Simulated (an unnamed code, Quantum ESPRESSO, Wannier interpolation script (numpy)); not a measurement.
# free-standing triangular Rh monolayer, spacing 3.069 A: anisotropy of the anomalous Hall effect

The moments of free-standing triangular Rh monolayer, spacing 3.069 A are set along different axes. Does the Hall vector follow them, and does its size change?

Program: the unnamed code. Level of theory: PBE, plane waves, spinors with spin–orbit coupling; Wannier interpolation. Results are calculated unless marked as measured.

### 1. The starting structure

The cell holds 1 atom: 1 Rh. Its edges and angles: a = 3.069 Å, b = 3.069 Å, c = 14.000 Å, α = 90.0°, β = 90.0°, γ = 120.0°. model lattice. Vacuum lies along c.

 

### 2. Self-consistent run, the unnamed code

Anomalous and spin Hall currents need spin–orbit coupling here, so the states are spinors from the start. The run fixes the density and the energy scale for the windows of the Wannier step. With the coupling on, the direction of the moments lowers the symmetry and decides which components may be finite. A path through the zone is solved too, as a test for the model.

Starting order: parallel moments, majority spin along (0.00, 0.00, 1.00).

input.yaml

```yaml
crystal:
  lattice:
    - [3.069, 0.0, 0.0]
    - [-1.5345, 2.657832, 0.0]
    - [0.0, 0.0, 14.0]
  atoms:
    - { symbol: Rh, position: [0.0, 0.0, 0.5], spin: 1.0, spin_axis: [0.0, 0.0, 1.0] }
kpoints:
  mp_grid: { grid: [8, 8, 1] }
  band_path:
    path:
      - [0.0, 0.0, 0.0]
      - [0.4999999975, 3.4e-09, 0.0]
      - [0.3333333317, 0.3333333384, 0.0]
      - [0.0, 0.0, 0.0]
    npoints: 15
scf:
  occupations: { method: fermi_dirac, width: 0.05 }
  n_extra_bands: 11
  max_iter: 120
hamiltonian:
  xc: pbe
  pseudopotentials: { kind: nc_fr }
magnetization:
  noncollinear: true
  spin_orbit: true
basis:
  ecutwfc: 960.0
output:
  write_bands: true
  eigenvalues: true
checkpoint:
  write: ck
```

Started as:

```console
$ dft run input.yaml --threads 2 --pin off --max-ram 6144MiB --backend cpu --events-out ev --progress --plain --runs-dir out
```

Numbers of over 12 decimals in the logs are rounded to 6 here.

The program printed:

```text
Warning: basis.ecutwfc = 960 eV is below the records' recommended 1197.300995 eV, and the density's cutoff is lower with it unless basis.ecutrho_ratio is high enough to keep the records' density cutoff: compare with a run at a higher cutoff
scf.n_extra_bands = 11 over 17 filled bands (N_el = 17.0): the run solves 28 bands
Engine: dft, aarch64-unknown-linux-gnu
Pseudopotentials: kind: nc_fr
[...]
k-point 0: bands = [... 13 lower, -2.7875, -2.6556, -2.4294, -2.3006, -2.1271, -1.5418, -1.3560, 0.0669, ... 7 higher]
  k-point 1: bands = [... 13 lower, -2.9040, -2.7823, -2.4703, -2.2831, -2.0587, -1.9096, -1.4790, 0.6505, ... 7 higher]
  k-point 2: bands = [... 13 lower, -2.6690, -2.6368, -2.5957, -2.5176, -1.7800, -1.7291, -1.5995, 1.9681, ... 7 higher]
  k-point 9: bands = [... 13 lower, -3.0407, -2.8033, -2.3334, -2.2729, -1.5103, 3.2981, 3.5996, 3.7229, ... 7 higher]
[key lines of the parts left out:]
SCF converged after 25 iterations
Magnetization: |M| = 1.4903 μB,  M = (+0.0000, +0.0000, +1.4903) μB
Free energy (F): -3188.613190 eV
Fermi energy:    -1.753057 eV
```

It took 62 s on 2 threads of Arm Neoverse V1, shared host; peak memory 0.79 GiB; 2.1 min of CPU time.

Read from the output:

```
Fermi energy  : -1.753 eV
magnetization : 1.490 μB
```

The run ends ferromagnetic, in the typed pattern.

The cutoff lies under the one recommended for these potentials, to save time; total energies need not be converged at it.

### 3. Overlaps and projections

The dense sums are done on a tight-binding model made from this coarse mesh. The frozen window covers the Fermi energy, where the model has to be best; the outer window reaches high to give the trial orbitals states to project on.

Trial orbitals: Rh 5s, Rh 5p and Rh 4d (18 spinor functions). The windows are counted from the Fermi energy of the run before: outer to 38.0 eV above it, frozen to 3.0 eV.

input.yaml, the sections that differ from step 2:

```yaml
kpoints:
  mp_grid: { grid: [8, 8, 1] }
checkpoint:
  read: ck
  post_process_only: true
output:
  wannier:
    kmesh: [5, 5, 1]
    projections:
      - { species: Rh, l: s, shell: 5 }
      - { species: Rh, l: p, shell: 5 }
      - { species: Rh, l: d, shell: 4 }
    seedname: w
    disentanglement:
      window: [-5.64, 36.25]
      frozen_window: [-5.64, 1.25]
      conv_tol: 1.0e-07
      mix: 0.5
    minimise: true
    conv_tol: 1.0e-05
    max_iter: 1500
    write_tb: true
    ahc: { kmesh: [20, 20, 1], sigma_tolerance_s_per_cm: 25.0 }
# crystal, scf, hamiltonian, magnetization, basis: as in step 2
```

The program printed:

```text
[...]
Rh: the file doesn't list 5p, so it is added from the neutral free atom
[...]
Crystal: 1 atoms, lattice volume = 114.196 Å³
Basis set: ecut = 960 eV, 7673 PW (Γ)
Bands: 28, of which v1, the nominal top of the filled ones, is band 17 counted from 1 (16 counted from 0)
Symmetry: 12 space group operations + 12 with time reversal
[...]
k-points: 10 of 64 (time reversal used)
[...]
Wannier search: line search 1 of at most 1500: gauge-dependent spread (as the search counts it) 10.5113044 Å², largest recent change 2.6e0 Å² and fall left 7.2e-2 Å² against conv_tol 1.0e-5 Å², 0 stops escaped
WARN: <dir> by an estimate from the overlaps, the levels of the selected subspace lie 0.029 eV from the frozen bands on average, midway between mesh points. Up to 0.02 eV counts as a good interpolation. More projections, another frozen window or a finer output.wannier.kmesh can bring them closer
[key lines of the parts left out:]
Magnetization: |M| = 1.4903 μB,  M = (+0.0000, +0.0000, +1.4903) μB
Free energy (F): -3188.613190 eV
Fermi energy:    -1.753057 eV
```

Elapsed: 4.6 min, on 2 threads; peak memory 1.9 GiB; 9.1 min of CPU time.

Read from the output:

| Item | Value |
| --- | --- |
| gauge-invariant spread | 16.03 Å² |
| total spread | 20.38 Å² |
| line searches of the spread | 47 |
| subspace iterations | 94 |
| mean miss of frozen states between mesh points | 0.02908 eV |

### 4. Berry-phase sums

Now the model is summed over the zone. Several meshes show the convergence; the finer ones use the symmetry of the state to skip equivalent points.

A script picks the subspace from the projections, lowers the spread by a short descent, and takes spin and orbital operators from the orthonormalised projections. Pairs of states closer than 0.02 eV are damped in the spin and orbital sums (the key broadening serves the optics alone). Meshes are rounded to multiples of the Wannier mesh, and the results are averaged over the point group, which imposes its zeros and equalities. The tops of the windows are set anew from the energies on the Wannier mesh. The key l_leaves_out drops the listed p shells from the orbital operator. The cell holds 14.0 Å along the normal, vacuum included. Logs give S/cm of that cell; tables and results give the sheet's conductance, and components with a current or field along the normal have no meaning. The axis is that of the majority spin, which the programs print as a positive magnetization.

berry.in

```
seed = w
model = projections
fermi_energy = -1.75306
temperature = 200
threads = 2
electrons = 9
moments = -0.000 -0.000 1.229
meshes = 60 60 1  130 130 1  195 195 1
reduce_mesh = true
outer_window = -5.64 35.58
frozen_window = -5.64 1.25
subspace_iterations = 15
spread_steps = 150
start = atomic
l_leaves_out = 2  # p shells of the metals
broadening = 0.05
plane = -0.5 -0.5 -0.0  1 0 0  0 1 0
plane_points = 61
node_window = 0.2
node_mesh = 14
tight_binding_limit = true
bands_file = bands.tsv
path = 0 0 0  0.5 3.4e-09 0  0.33333333 0.33333334 0  0 0 0
check_window = 1.5
```

Started as:

```console
$ python berry.py berry.in
```

The program printed:

```text
Wannier interpolation of Berry-phase quantities

 bands 150, functions 18, k-points 25 (5 5 1), neighbours 8
 states in the outer window: 109 to 141; frozen: 10 to 14
 subspace: Omega_I = 15.0865 A^2 after 15 iterations; least singular value of the projections 9.88e-02; spread descent 150 steps; share on the trial orbitals 0.9337
 total spread 20.1276 A^2
   n      centre (A)                     spread (A^2)
   1   -0.1437    0.1474    6.1144     1.2656
   2   -0.1047   -0.1308    6.0974     1.2996
   3   -0.1432    0.1469    7.8864     1.2658
   4   -0.1045   -0.1297    7.9037     1.3000
   5    0.7027    0.0989    6.9980     1.3009
   6    0.7125   -0.0837    6.9980     1.3071
[...]
sums are averaged over 24 operations of the point group (12 with time reversal)
 Fermi level of the model for 9 electrons at 200 K: -1.7818 eV (-29 meV from the typed one)

 bands on the path within 1.5 eV of the Fermi level: miss against the run's own, r.m.s. 12.3 meV, largest 74 meV (678 levels)
 model ready after 5 s

 anomalous Hall conductivity at the Fermi level (S/cm)
   mesh            T = 0: yz          zx          xy    |  T: yz          zx          xy       seconds   points summed
   60   60    1          0.0         0.0      -168.0  |         0.0         0.0      -122.4       1.1      3600
  130  130    1          0.0         0.0      -136.4  |         0.0         0.0       -98.9       0.6      1750
  195  195    1          0.0         0.0      -147.7  |         0.0         0.0      -102.2       1.1      3675
 mesh 60 60 1: spin Hall z:xy x:yz y:zx     100.8      -0.3      13.7; orbital     610.6    -253.8    -387.1; Nernst   0.000   0.000   0.298
 mesh 130 130 1: spin Hall z:xy x:yz y:zx     106.9      -0.3      15.2; orbital     591.9    -253.8    -404.2; Nernst   0.000   0.000   0.477
 mesh 195 195 1: spin Hall z:xy x:yz y:zx     106.3      -0.3      15.3; orbital     593.4    -253.8    -403.8; Nernst   0.000   0.000   0.446
 without the off-diagonal position elements, mesh 130 130 1, at T:         0.0         0.0      -100.5
 largest part removed by the averaging on the shifted mesh 60 60 1 (noise of model and mesh): ahc 0, shc 11, ohc 20

 at the Fermi level, T = 200 K: states below 9.000, density of states 3.274 /eV a cell
 anomalous Nernst conductivity yz zx xy (A/(m K)):     0.000     0.000     0.446
 plasma energies xx yy zz (eV):    3.057    3.057    0.000
 spin moment of the model (muB):    0.000    0.000    1.599
 orbital moment about the atoms (muB):   0.0000   0.0000   0.2334
 spin Hall conductivity ((hbar/e) S/cm); rows current, columns field
   x         0.0        0.0        0.0
             0.0        0.0       -0.3
             0.0      -15.3        0.0
   y         0.0        0.0        0.3
             0.0        0.0        0.0
            15.3        0.0        0.0
   z         0.0      106.3        0.0
          -106.3        0.0        0.0
             0.0        0.0        0.0
 orbital (atom-centred) Hall conductivity ((hbar/e) S/cm); rows current, columns field
   x         0.0        0.0        0.0
             0.0        0.0     -253.8
             0.0      403.8        0.0
   y         0.0        0.0      253.8
             0.0        0.0        0.0
          -403.8        0.0        0.0
   z         0.0      593.4        0.0
          -593.4        0.0        0.0
             0.0        0.0        0.0
[...]
curvature map on 61 x 61 points: largest |Omega| x y z (A^2)        0.2        0.1       38.4

 touching points of neighbouring bands within 0.2 eV: 4 found (1 s; the search isn't exhaustive)
    k (fractional)              lower band  E-EF (eV)  Chern number
  -0.2713   0.0053   0.0000       11       0.162 line or unresolved
  -0.3857   0.3662   0.0000        8       0.083 line or unresolved
   0.3828  -0.3695   0.0000        8       0.087 line or unresolved
  -0.0662   0.4117   0.0000        8       0.026 line or unresolved

 done after 9 s
```

Elapsed: 9.7 s, on 2 threads; peak memory 0.39 GiB.

Counting electrons on the dense mesh moves the Fermi energy by -29 meV from the typed one; the mesh and smearing of the self-consistent run and the miss of the model all enter. All sums of the script use the moved value.

The model follows the run's bands within 1.5 eV of the Fermi energy to 12 meV r.m.s. and 74 meV at worst, inside the 50 and 400 meV that were set as limits.

On the meshes from coarse to fine the Hall conductance at 200 K reads -0.442, -0.358 and -0.369 e²/h. The last step changes it by about 3 %.

On the meshes from coarse to fine the spin Hall component z:xy at 200 K reads 0.364, 0.386 and 0.384 (hbar/e) e²/h. The last step changes it by under 1 %, so at the Fermi energy the sum has settled for this model.

T = 200 K, mesh [195, 195, 1]. The anomalous Hall conductivity, xy by shift of the Fermi energy, zero at the neutral filling:

shift of the Fermi energy (eV), anomalous Hall conductivity, xy (e²/h) and a bar from the least value:
```
    -1.50      -1.15 ###############
    -1.40      -3.05 ######
    -1.35      -2.67 ########
    -1.25      -1.15 ###############
    -1.20      -0.24 ###################
    -1.10       2.33 ##############################
    -1.00       0.89 ########################
    -0.95      -1.26 ##############
    -0.85      -2.55 #########
    -0.75      -4.54 
    -0.70      -4.36 #
    -0.60      -1.01 ###############
    -0.55      -1.17 ###############
    -0.45      -0.94 ################
    -0.35      -0.59 #################
    -0.30      -0.51 ##################
    -0.20      -0.20 ###################
    -0.10       0.09 ####################
    -0.05       0.05 ####################
     0.00      -0.37 ##################
     0.05      -0.12 ###################
     0.10       1.18 #########################
     0.20       1.73 ###########################
     0.30       2.32 ##############################
     0.35       1.27 #########################
     0.45       0.79 #######################
     0.55       1.14 #########################
     0.60       1.20 #########################
     0.70       0.94 ########################
     0.75       0.78 #######################
     0.85       0.55 ######################
     0.95       0.42 ######################
     1.00       0.37 #####################
     1.10       0.29 #####################
     1.20       0.23 #####################
     1.25       0.20 #####################
     1.35       0.16 #####################
     1.40       0.15 ####################
     1.50       0.12 ####################
```

T = 200 K, mesh [195, 195, 1]. Spin Hall conductivity, z:xy against shift of the Fermi energy, zero at the neutral filling:

shift of the Fermi energy (eV), spin Hall conductivity, z:xy ((hbar/e) e²/h) and a bar from the least value:
```
    -1.50      -0.84 
    -1.35      -0.46 ######
    -1.20      -0.17 ##########
    -1.05       0.30 #################
    -0.95       1.14 ##############################
    -0.80       0.79 #########################
    -0.65       0.55 #####################
    -0.50       0.26 #################
    -0.35       0.26 #################
    -0.20       0.34 ##################
    -0.05       0.41 ###################
     0.00       0.38 ###################
     0.05       0.26 #################
     0.20       0.92 ###########################
     0.35       0.78 #########################
     0.50       0.60 ######################
     0.65       0.66 #######################
     0.80       0.43 ###################
     0.95       0.30 #################
     1.05       0.25 #################
     1.20       0.19 ################
     1.35       0.15 ###############
     1.50       0.13 ###############
```

### 5. The state with spin–orbit coupling, the unnamed code

The moments are set along another axis, and the chain is run anew.

Starting order: parallel moments, majority spin along (1.00, 0.00, 0.00).

input.yaml, the sections that differ from step 3:

```yaml
crystal:
  lattice:
    - [3.069, 0.0, 0.0]
    - [-1.5345, 2.657832, 0.0]
    - [0.0, 0.0, 14.0]
  atoms:
    - { symbol: Rh, position: [0.0, 0.0, 0.5], spin: 1.0, spin_axis: [1.0, 0.0, 0.0] }
kpoints:
  mp_grid: { grid: [8, 8, 1] }
  band_path:
    path:
      - [0.0, 0.0, 0.0]
      - [0.4999999975, 3.4e-09, 0.0]
      - [0.3333333317, 0.3333333384, 0.0]
      - [0.0, 0.0, 0.0]
    npoints: 15
output:
  write_bands: true
  eigenvalues: true
checkpoint:
  write: ck
# scf, hamiltonian, magnetization, basis: as in step 3
```

Started as:

```console
$ dft run input.yaml --threads 2 --pin off --max-ram 6144MiB --backend cpu --events-out ev --progress --plain --runs-dir out
```

The program printed:

```text
[...]
Crystal: 1 atoms, lattice volume = 114.196 Å³
Basis set: ecut = 960 eV, 7673 PW (Γ)
Bands: 28, of which v1, the nominal top of the filled ones, is band 17 counted from 1 (16 counted from 0)
Symmetry: 4 space group operations + 4 with time reversal
[...]
k-points: 21 of 64
Projection manifold: j_resolved (fully-relativistic pseudo-atomic orbitals)
[...]
k-point 0: bands = [... 13 lower, -2.6446, -2.6302, -2.5610, -2.4857, -2.2457, -1.4396, -1.4272, 0.0593, ... 7 higher]
  k-point 1: bands = [... 13 lower, -2.8584, -2.7287, -2.6117, -2.3822, -2.1743, -1.8559, -1.4897, 0.6393, ... 7 higher]
  k-point 2: bands = [... 13 lower, -2.8180, -2.7417, -2.5405, -2.4725, -1.8515, -1.8195, -1.5802, 1.9577, ... 7 higher]
  k-point 20: bands = [... 13 lower, -2.9211, -2.7691, -2.6310, -2.1348, -1.5742, 0.8207, 1.3141, 4.7624, ... 7 higher]
[key lines of the parts left out:]
SCF converged after 21 iterations
Magnetization: |M| = 1.5123 μB,  M = (+1.5123, +0.0000, -0.0000) μB
Free energy (F): -3188.622416 eV
Fermi energy:    -1.807304 eV
```

Wall time 76 s (2 threads); peak memory 0.89 GiB.

This step gave:

| Item | Value |
| --- | --- |
| Fermi energy | -1.807 eV |
| magnetization | 1.512 μB |

The run ends ferromagnetic, in the typed pattern.

(Continued in part 2 of 2.)

[Logs and program files are shortened in this print: banners, set-up blocks, solver, clock and traceback lines can be left out without a mark of their own.]

[Logs are printed without paths, hosts, clocks, repeated set-up lines and the standing remarks that a program may print on its own settings, such as how far it seeks lower states.]

[Hosts, paths, dates, database ids (printed as entryN), source tags and the programs' standing remarks are cut or masked in the printed files.]

[Where a cell is said to come from a database of computed structures, the database is the Materials Project.]

[Lattice constants of own cells that a recipe calls measured were typed without a cited source.]

[This study's Quantum ESPRESSO runs used version 7.5.]
